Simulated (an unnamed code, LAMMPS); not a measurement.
# Glassy 62P2O5-33BaO-4SnO2 (mol %) (124 atoms): a short ab initio trajectory, part 2 of 3

Aim: follow glassy 62P2O5-33BaO-4SnO2 (mol %) (124 atoms) for a short time with forces from DFT, then look at structure and electrons in the last frame.

unnamed code; Kohn-Sham DFT, PBE, PAW (set soft_2), plane waves.

The cell: 30 P, 8 Ba, 1 Sn and 85 O. The quench rate of 50 K/ps is orders of magnitude faster than experiment. The starting topology of bonds comes from the classical model. Only the Γ point is sampled, in a cell whose shortest periodic width is 12 Å. Spin–orbit coupling is left out.

So far. Step 3 (Single point at the start): The r.m.s. force component of 1.5 eV/Å and the pressure of 1.9 GPa set the starting point.

### Step 4. Dynamics started at 600 K

A Nosé–Hoover thermostat steers the temperature while disturbing the dynamics little. The time step is 1.0 fs.

Contents of input.yaml:

```yaml
crystal:
  lattice:
    - [12.31526, 0.0, 0.0]
    - [0.0, 12.31526, 0.0]
    - [0.0, 0.0, 12.31526]
  atoms:
    [... the 124 atom lines of step 3 ...]
kpoints:
  mp_grid: { grid: [1, 1, 1] }
hamiltonian:
  xc: pbe
scf:
  occupations: { method: fixed }
output:
  forces: true
  stress: true
md:
  timestep: 1.0
  n_steps: 120
  ensemble: nvt_nose_hoover
  temperature: 600
  initial_velocities: maxwell_boltzmann
  seed: 4796
```

On the command line:

```bash
$ dft run input.yaml --threads 4 --pin off --max-ram 8192MiB --backend cpu --events-out ev --progress --plain --runs-dir out
```

Numbers of over 12 decimals in the logs are rounded to 6 here.

The log of the run:

```text
Warning: md: disabling space-group detection — thermal motion breaks the input geometry's symmetry, so no spatial operation reduces the k-mesh or symmetrises the density; time reversal is kept, so that k and −k are solved as one point where they differ and the mesh holds both, and exact exchange and, on two spinor components, a DFT+U term hold to it where the run has them: [...]
Warning: output.stress: scf.convergence.dr2_threshold = 1e-7 eV (the SCF's general default) is looser than the 1.08e-8 eV advised for a printed stress (1e-10 eV for each atom of the cell: 124, of which 108 are counted). What an SCF threshold leaves in a stress goes as its square root, and in the free energy as the threshold itself, and one threshold admits the most on a small cell: [...]
[...]
Crystal: 124 atoms, lattice volume = 1867.802 Å³
Basis set: ecut = 420 eV, 36377 PW (Γ), exchange–correlation on 180×180×180 points (8 copies of the dense FFT grid, shifted against one another)
Bands: 501, of which v1, the nominal top of the filled ones, is band 377 counted from 1 (376 counted from 0)
Symmetry: 1 space group operations
k-points: 1
[...]
SCF iter   1: F=—  HF=-124564.403406 eV  |F-HF|=—  |Δ(HF+E_count)|=         —  Δρ=5.36e-3  dr2=8.28e-1  ethr=1.77e-3  ⟨swp⟩=7.0  Hψ=1863  notcnv=0  defer=122
[...]
SCF iter  11: F=-124564.170851 eV  HF=-124564.170851 eV  |F-HF|=7.48e-9  |Δ(HF+E_count)|=   1.02e-8  Δρ=6.79e-7  dr2=1.14e-8  ethr=1.33e-11  ⟨swp⟩=5.0  Hψ=1473  notcnv=0
SCF 1 converged in 11 iterations: F = -124564.170851 eV  dr2 = 1.14e-8
[...]
md step     0: t =     0.00 fs  T =   600.0 K  F+E_penalty+E_count = -124564.17085144 eV  E_kin = 9.539388 eV  conserved = -124554.63146352 eV  P_inst = 2.4819 GPa  (11 SCF iters)
[... from here on, the SCF cycles and remarks between the steps are left out ...]
md step     1: t =     1.00 fs  T =   600.3 K  F+E_penalty+E_count = -124564.17585939 eV  E_kin = 9.543475 eV  conserved = -124554.63238428 eV  P_inst = 2.6066 GPa  (9 SCF iters)
md step     2: t =     2.00 fs  T =   602.5 K  F+E_penalty+E_count = -124564.21250166 eV  E_kin = 9.579127 eV  conserved = -124554.63337327 eV  P_inst = 2.7155 GPa  (9 SCF iters)
md step     3: t =     3.00 fs  T =   605.9 K  F+E_penalty+E_count = -124564.26761741 eV  E_kin = 9.633595 eV  conserved = -124554.63401036 eV  P_inst = 2.8012 GPa  (9 SCF iters)
md step     4: t =     4.00 fs  T =   610.1 K  F+E_penalty+E_count = -124564.33404491 eV  E_kin = 9.700164 eV  conserved = -124554.63383945 eV  P_inst = 2.8534 GPa  (9 SCF iters)
md step     5: t =     5.00 fs  T =   615.4 K  F+E_penalty+E_count = -124564.41701880 eV  E_kin = 9.784262 eV  conserved = -124554.63265160 eV  P_inst = 2.8592 GPa  (5 SCF iters)
md step     6: t =     6.00 fs  T =   623.0 K  F+E_penalty+E_count = -124564.53650306 eV  E_kin = 9.905501 eV  conserved = -124554.63078140 eV  P_inst = 2.8044 GPa  (4 SCF iters)
md step     7: t =     7.00 fs  T =   634.7 K  F+E_penalty+E_count = -124564.72139286 eV  E_kin = 10.091832 eV  conserved = -124554.62914474 eV  P_inst = 2.6751 GPa  (4 SCF iters)
md step     8: t =     8.00 fs  T =   652.0 K  F+E_penalty+E_count = -124564.99535366 eV  E_kin = 10.365768 eV  conserved = -124554.62884722 eV  P_inst = 2.4615 GPa  (4 SCF iters)
md step     9: t =     9.00 fs  T =   674.8 K  F+E_penalty+E_count = -124565.36035887 eV  E_kin = 10.728595 eV  conserved = -124554.63050806 eV  P_inst = 2.1603 GPa  (4 SCF iters)
md step    10: t =    10.00 fs  T =   701.4 K  F+E_penalty+E_count = -124565.78767487 eV  E_kin = 11.151797 eV  conserved = -124554.63380918 eV  P_inst = 1.7762 GPa  (9 SCF iters)
md step    11: t =    11.00 fs  T =   728.5 K  F+E_penalty+E_count = -124566.22273164 eV  E_kin = 11.581780 eV  conserved = -124554.63765279 eV  P_inst = 1.3213 GPa  (4 SCF iters)
md step    12: t =    12.00 fs  T =   752.0 K  F+E_penalty+E_count = -124566.60166368 eV  E_kin = 11.955808 eV  conserved = -124554.64077840 eV  P_inst = 0.8127 GPa  (4 SCF iters)
md step    13: t =    13.00 fs  T =   768.7 K  F+E_penalty+E_count = -124566.87066633 eV  E_kin = 12.220817 eV  conserved = -124554.64233484 eV  P_inst = 0.2690 GPa  (4 SCF iters)
md step    14: t =    14.00 fs  T =   776.6 K  F+E_penalty+E_count = -124566.99942614 eV  E_kin = 12.346629 eV  conserved = -124554.64211730 eV  P_inst = -0.2923 GPa  (5 SCF iters)
md step    15: t =    15.00 fs  T =   775.5 K  F+E_penalty+E_count = -124566.98494901 eV  E_kin = 12.329906 eV  conserved = -124554.64045864 eV  P_inst = -0.8567 GPa  (4 SCF iters)
md step    16: t =    16.00 fs  T =   766.7 K  F+E_penalty+E_count = -124566.84722233 eV  E_kin = 12.190096 eV  conserved = -124554.63794303 eV  P_inst = -1.4126 GPa  (4 SCF iters)
md step    17: t =    17.00 fs  T =   752.3 K  F+E_penalty+E_count = -124566.62054996 eV  E_kin = 11.960993 eV  conserved = -124554.63516835 eV  P_inst = -1.9507 GPa  (4 SCF iters)
md step    18: t =    18.00 fs  T =   734.7 K  F+E_penalty+E_count = -124566.34433131 eV  E_kin = 11.681641 eV  conserved = -124554.63259809 eV  P_inst = -2.4636 GPa  (4 SCF iters)
md step    19: t =    19.00 fs  T =   716.3 K  F+E_penalty+E_count = -124566.05576724 eV  E_kin = 11.389079 eV  conserved = -124554.63050313 eV  P_inst = -2.9446 GPa  (4 SCF iters)
md step    20: t =    20.00 fs  T =   699.0 K  F+E_penalty+E_count = -124565.78538598 eV  E_kin = 11.113815 eV  conserved = -124554.62899485 eV  P_inst = -3.3871 GPa  (9 SCF iters)
md step    21: t =    21.00 fs  T =   684.2 K  F+E_penalty+E_count = -124565.55493668 eV  E_kin = 10.877622 eV  conserved = -124554.62811576 eV  P_inst = -3.7848 GPa  (5 SCF iters)
md step    22: t =    22.00 fs  T =   672.5 K  F+E_penalty+E_count = -124565.37653337 eV  E_kin = 10.692623 eV  conserved = -124554.62789768 eV  P_inst = -4.1311 GPa  (4 SCF iters)
md step    23: t =    23.00 fs  T =   664.2 K  F+E_penalty+E_count = -124565.25222168 eV  E_kin = 10.560881 eV  conserved = -124554.62834165 eV  P_inst = -4.4198 GPa  (4 SCF iters)
[...]
md step   113: t =   113.00 fs  T =   760.6 K  F+E_penalty+E_count = -124569.23108034 eV  E_kin = 12.093259 eV  conserved = -124554.63673505 eV  P_inst = 2.3978 GPa  (4 SCF iters)
md step   114: t =   114.00 fs  T =   758.3 K  F+E_penalty+E_count = -124569.22276829 eV  E_kin = 12.056737 eV  conserved = -124554.63688929 eV  P_inst = 2.4457 GPa  (4 SCF iters)
md step   115: t =   115.00 fs  T =   757.2 K  F+E_penalty+E_count = -124569.23279260 eV  E_kin = 12.038501 eV  conserved = -124554.63745041 eV  P_inst = 2.4512 GPa  (4 SCF iters)
md step   116: t =   116.00 fs  T =   756.8 K  F+E_penalty+E_count = -124569.25400826 eV  E_kin = 12.031737 eV  conserved = -124554.63804013 eV  P_inst = 2.4181 GPa  (4 SCF iters)
md step   117: t =   117.00 fs  T =   756.6 K  F+E_penalty+E_count = -124569.27844443 eV  E_kin = 12.028767 eV  conserved = -124554.63833391 eV  P_inst = 2.3512 GPa  (3 SCF iters)
md step   118: t =   118.00 fs  T =   756.4 K  F+E_penalty+E_count = -124569.30227411 eV  E_kin = 12.025843 eV  conserved = -124554.63823207 eV  P_inst = 2.2556 GPa  (4 SCF iters)
md step   119: t =   119.00 fs  T =   756.3 K  F+E_penalty+E_count = -124569.32745800 eV  E_kin = 12.024765 eV  conserved = -124554.63787691 eV  P_inst = 2.1363 GPa  (4 SCF iters)
md step   120: t =   120.00 fs  T =   756.7 K  F+E_penalty+E_count = -124569.35981776 eV  E_kin = 12.031072 eV  conserved = -124554.63752477 eV  P_inst = 1.9979 GPa  (9 SCF iters)
SCF converged after 9 iterations
Free energy (F): -124569.359818 eV
[...]
Internal energy: -124569.359818 eV  (E = F + TS)
E sigma→0 (E₀):  -124569.359818 eV
Fermi energy:    4.764548 eV
[...]
--- Forces (eV/Å), atoms counted from 1 ---
  atom   1  P     -1.33132435    -1.32082573     0.74448793
  atom   2  P      3.98406934    -1.33861600     0.55436853
  atom   3  P      0.31162924     0.32578768     0.57948894
  atom   4  P     -0.31949446     0.18081694    -0.03564505
  atom   5  P      2.85700106     1.62247818     1.91420486
  atom   6  P     -1.07162711     0.07843359    -1.31234390
  atom   7  P     -3.51783343    -0.59144098     2.88232160
  atom   8  P      1.13842133     0.58678291     2.25839293
  atom   9  P      0.71760516     1.60636238    -2.16771777
  atom  10  P      3.74742801     2.94799693    -0.03127003
  atom  11  P      1.53258284     4.59485418     2.95107964
  atom  12  P      2.02750898    -3.22103207    -0.28439156
  atom  13  P     -1.93128931     1.99179946     0.63974712
  atom  14  P      0.57234711    -0.85951290    -1.67307238
[...]
atom 123  O     -1.78357089    -2.03967752     1.10764350
  atom 124  O     -2.11955115    -0.08314753    -0.08663617
  max |Σ_I F_I| component: 4.57e-5 eV/Å
--- Stress (GPa, compression-positive) ---
       -0.456845       0.571901       0.306403
        0.571901       3.007045       0.230593
        0.306402       0.230593       1.362551
  P = ⅓ Tr σ = 1.3043 GPa (13.043 kbar)
--- MD trajectory: 120 steps, t = 0.0 → 120.0 fs ---
  final state: T = 756.7 K   F+E_penalty+E_count = -124569.35981776 eV   E_kin = 12.031072 eV
  conserved energy: peak-to-peak 1.645e-2 eV (1.327e-4 eV/atom) over 120.0 fs
```

Elapsed: 42 min, on 4 threads of Arm Neoverse V1, shared host; peak memory 2.8 GiB.

The program notes that the SCF threshold is loose for the stress and it switched symmetry off.

The trajectory, sampled:

```csv
time (fs),T (K),potential (meV/atom),conserved (meV/atom)
0.0,600,0.0,0.00
8.0,652,-6.6,0.02
16.0,767,-21.6,-0.05
24.0,659,-8.1,0.02
32.0,630,-4.9,0.04
40.0,765,-23.0,-0.03
48.0,810,-29.8,-0.03
56.0,768,-25.9,-0.01
64.0,784,-30.0,-0.05
72.0,779,-31.4,-0.03
80.0,813,-38.4,-0.06
88.0,752,-33.1,-0.01
96.0,721,-31.5,-0.02
104.0,753,-37.6,-0.05
112.0,764,-41.0,-0.05
120.0,757,-41.8,-0.05
```

Mean square displacement from the first frame to the last: P 0.13 Å², Ba 0.24 Å², Sn 0.042 Å², O 0.26 Å².

Table of mean square displacement by time lag:

```csv
time lag (fs),Ba (Å²),O (Å²),P (Å²),Sn (Å²)
1.0,2.1e-5,1.1e-4,6.3e-5,7.6e-6
3.0,1.9e-4,9.6e-4,5.6e-4,6.9e-5
5.0,5.4e-4,0.00261,0.00153,1.9e-4
10.0,0.00216,0.00970,0.00564,7.5e-4
13.0,0.00367,0.0154,0.00887,0.00126
15.0,0.00490,0.0195,0.0112,0.00166
18.0,0.00709,0.0261,0.0148,0.00234
20.0,0.00877,0.0305,0.0171,0.00285
25.0,0.0138,0.0420,0.0230,0.00429
28.0,0.0173,0.0490,0.0263,0.00525
30.0,0.0199,0.0538,0.0285,0.00593
32.0,0.0227,0.0588,0.0306,0.00663
35.0,0.0272,0.0663,0.0337,0.00771
40.0,0.0355,0.0790,0.0385,0.00960
42.0,0.0391,0.0841,0.0403,0.0104
45.0,0.0448,0.0916,0.0429,0.0116
47.0,0.0488,0.0965,0.0446,0.0124
50.0,0.0551,0.104,0.0473,0.0136
55.0,0.0664,0.115,0.0525,0.0157
57.0,0.0711,0.120,0.0548,0.0166
60.0,0.0784,0.127,0.0587,0.0180
```

Over the second half of 120 fs the temperature averages 765 K with swings of 25 K r.m.s. The conserved energy stays within 0.13 meV/atom, peak to peak. From first frame to last O has the largest mean square displacement, 0.26 Å² at the end; the farthest move is 1.07 Å. The mean temperature of 765 K lies well off the 600 K of the input, so the thermostat hasn't yet brought the run to equilibrium. The count of bonds goes from 178 in the first frame to 175 in the last, by one set of cutoffs: 8 pairs passed out of them and 5 came within. The run spans 0.12 ps, too short for its means to be equilibrium values.

### Step 5. Local order late in the run

The g(r) is a mean over the second half; what follows it is taken at the last frame.

Bonds before and after, by the cutoffs listed below:

```csv
pair,bonds before,bonds after,mean before (Å),mean after (Å),spread before (Å),spread after (Å)
O-P,122,121,1.547,1.573,0.060,0.094
O-Ba,50,48,2.917,2.797,0.223,0.271
O-Sn,6,6,2.121,2.127,0.104,0.130
```

Density 3.12 g/cm³, 15.06 Å³ an atom.

Mean of 14 frames. Pair distribution functions g(r), in bins of 0.2 Å:

```
r (Å)  total   O-O   O-P  O-Ba  O-Sn   P-P  P-Ba
 1.40   1.18  0.00  3.57  0.00  0.00  0.00  0.00
 1.60   3.15  0.00  9.50  0.00  0.00  0.00  0.00
 1.80   0.37  0.00  1.11  0.00  0.18  0.00  0.00
 2.00   0.10  0.00  0.10  0.00  5.55  0.00  0.00
 2.20   0.09  0.08  0.00  0.09  3.55  0.00  0.00
 2.40   1.10  2.00  0.01  1.50  2.20  0.00  0.00
 2.60   1.83  3.57  0.05  1.58  0.00  0.00  0.00
 2.80   0.77  1.16  0.16  1.81  0.00  0.25  0.00
 3.00   0.66  0.72  0.22  1.17  0.00  2.42  0.29
 3.20   0.87  0.79  0.64  0.81  0.00  3.34  0.32
 3.40   0.77  0.75  0.94  0.49  0.00  0.13  0.87
 3.60   0.99  0.80  1.40  0.82  0.67  0.16  1.67
 3.80   1.09  0.73  1.73  0.66  2.33  0.49  1.62
 4.00   1.23  0.78  1.96  0.72  1.49  0.81  2.31
 4.20   1.07  0.80  1.39  0.83  1.27  1.18  2.25
 4.40   1.04  1.04  0.90  1.21  1.69  1.38  1.29
 4.60   1.10  1.21  0.87  1.07  1.84  1.79  0.68
 4.80   1.13  1.45  0.66  1.16  1.44  1.27  0.72
 5.00   1.10  1.28  0.76  1.41  0.70  1.15  1.20
 5.20   1.00  1.09  0.88  1.29  0.23  0.89  0.63
 5.40   0.89  0.89  0.86  1.19  0.79  0.87  0.72
 5.60   0.95  0.88  0.97  1.14  1.39  1.04  1.17
 5.80   0.90  0.84  1.04  0.79  0.76  0.65  0.75
 6.00   0.96  0.88  1.18  0.76  1.40  0.61  0.98
```

Bonds by pair of elements; cutoffs follow the first minimum of g(r), held within bounds set by covalent radii, and pairs that aren't listed don't count as bonded:

```
pair A-B  cutoff (Å)  bonds  mean length (Å)  spread (Å)  shortest (Å)  B about A  A about B
     O-P        2.11    121             1.57       0.094          1.42       1.42       4.03
    O-Ba        3.33     48             2.80       0.271          2.33      0.565          6
    O-Sn        2.73      6             2.13        0.13          1.95      0.071          6
```

How many atoms have how many bonded neighbours:

| element | mean | 1 | 2 | 3 | 4 | 5 | 6 | 7 |
| --- | --- | --- | --- | --- | --- | --- | --- | --- |
| Ba | 6 | 0 | 0 | 0 | 1 | 1 | 3 | 3 |
| O | 2.06 | 12 | 56 | 17 | 0 | 0 | 0 | 0 |
| P | 4.03 | 0 | 0 | 0 | 29 | 1 | 0 | 0 |
| Sn | 6 | 0 | 0 | 0 | 0 | 0 | 1 | 0 |

Bond angles, per cent of each kind in bins of 5°:

```
angle (°)  O-P-O  O-Ba-O  Ba-O-P  P-O-P  O-Sn-O
    45–50    0.0     3.2     0.0    0.0     0.0
    50–55    0.0     4.8     0.0    0.0     0.0
    55–60    0.0     2.4     0.0    0.0     0.0
    60–65    0.0     6.5     0.0    0.0     0.0
    65–70    0.0     8.1     1.9    0.0     0.0
    70–75    0.0     2.4     3.8    0.0     6.7
    75–80    0.0     1.6     0.0    0.0     0.0
    80–85    0.5     6.5     0.0    0.0    13.3
    85–90    1.6     6.5     0.0    0.0    20.0
    90–95    2.7     6.5     0.0    0.0    20.0
   95–100   11.4     3.2    15.1    0.0     6.7
  100–105   16.8     4.8     5.7    0.0     6.7
  105–110   22.3     6.5     7.5    0.0     6.7
  110–115   21.7     3.2     7.5    0.0     0.0
  115–120   15.2     4.0     5.7    0.0     0.0
  120–125    2.7     8.1     1.9    2.8     0.0
  125–130    3.3     3.2     3.8    8.3     0.0
  130–135    0.5     4.8     9.4    8.3     0.0
  135–140    0.0     2.4     7.5   11.1     0.0
  140–145    0.0     0.8     5.7   19.4     0.0
  145–150    0.0     4.0     5.7    5.6     0.0
  150–155    0.5     4.0     5.7   11.1     0.0
  155–160    0.0     0.8     1.9   13.9     6.7
  160–165    0.0     1.6     7.5   13.9     6.7
  165–170    0.0     0.0     1.9    2.8     0.0
  170–175    0.5     0.0     1.9    2.8     6.7
```

Bond angles (no mean is given where the spread exceeds 20°):

```
 angle  count  mean (°)  spread (°)
 O-P-O    184       109        10.3
O-Ba-O    124         -           -
Ba-O-P     53         -           -
 P-O-P     36       147          13
O-Sn-O     15         -           -
```

Oxygen atoms by the number of network formers (Si, P, Ge, B, Al, As, Ga) bound to them:

```csv
network formers bound to O,O atoms,per cent
0,0,0
1,49,57.6
2,36,42.4
```

Network units: each former by its oxygen neighbours and how many of them bridge to another former:

| former | O neighbours | bridging O | atoms |
| --- | --- | --- | --- |
| P | 4 | 1 | 3 |
| P | 4 | 2 | 15 |
| P | 4 | 3 | 10 |
| P | 4 | 4 | 1 |
| P | 5 | 5 | 1 |

Bond length by coordination (bonds to H left out):

```
element  coordination  atoms  mean bond length (Å)
     Ba             4      1                  2.67
     Ba             5      1                  2.63
     Ba             6      3                  2.81
     Ba             7      3                  2.85
      O             1     12                  1.47
      O             2     56                  1.80
      O             3     17                  2.32
      P             4     29                  1.57
      P             5      1                  1.67
```

Rings of the network by King's shortest-path rule, up to 12 atoms, one path for each pair of neighbours; H, halogens, alkali and alkaline-earth atoms are left out, and the last column divides by all other atoms, bonded or not:

```csv
ring size (atoms),rings,per network atom
8,3,0.026
12,1,0.009
```

For some of the pairs, g(r) has its first main peak near 2.6 Å (O-O), 1.6 Å (O-P), 2.7 Å (O-Ba), 2.1 Å (O-Sn) and 3.1 Å (P-P). By these cutoffs 38 % of Ba atoms have 6 and as many 7, 66 % of O atoms have 2, 97 % of P atoms have 4 and all Sn atoms have 6 bonded neighbours. The O-P-O angle averages 109° with a spread of 10°. Counting bonds to P alone, not to Sn, 42 % of the oxygens join two of these atoms and 58 % one. The commonest P unit has 4 oxygens, 2 of them shared with other formers (15 of 30 atoms). Rings of 8 atoms are the most common (75 % of those counted); sizes run from 8 to 12, where the search stops.

(Part 2 of 3 ends here.)

[Logs are printed without paths, hosts, clocks, repeated set-up lines and the standing remarks that a program may print on its own settings, such as how far it seeks lower states.]

[Hosts, paths, dates, database ids (printed as entryN), source tags and the programs' standing remarks are cut or masked in the printed files.]
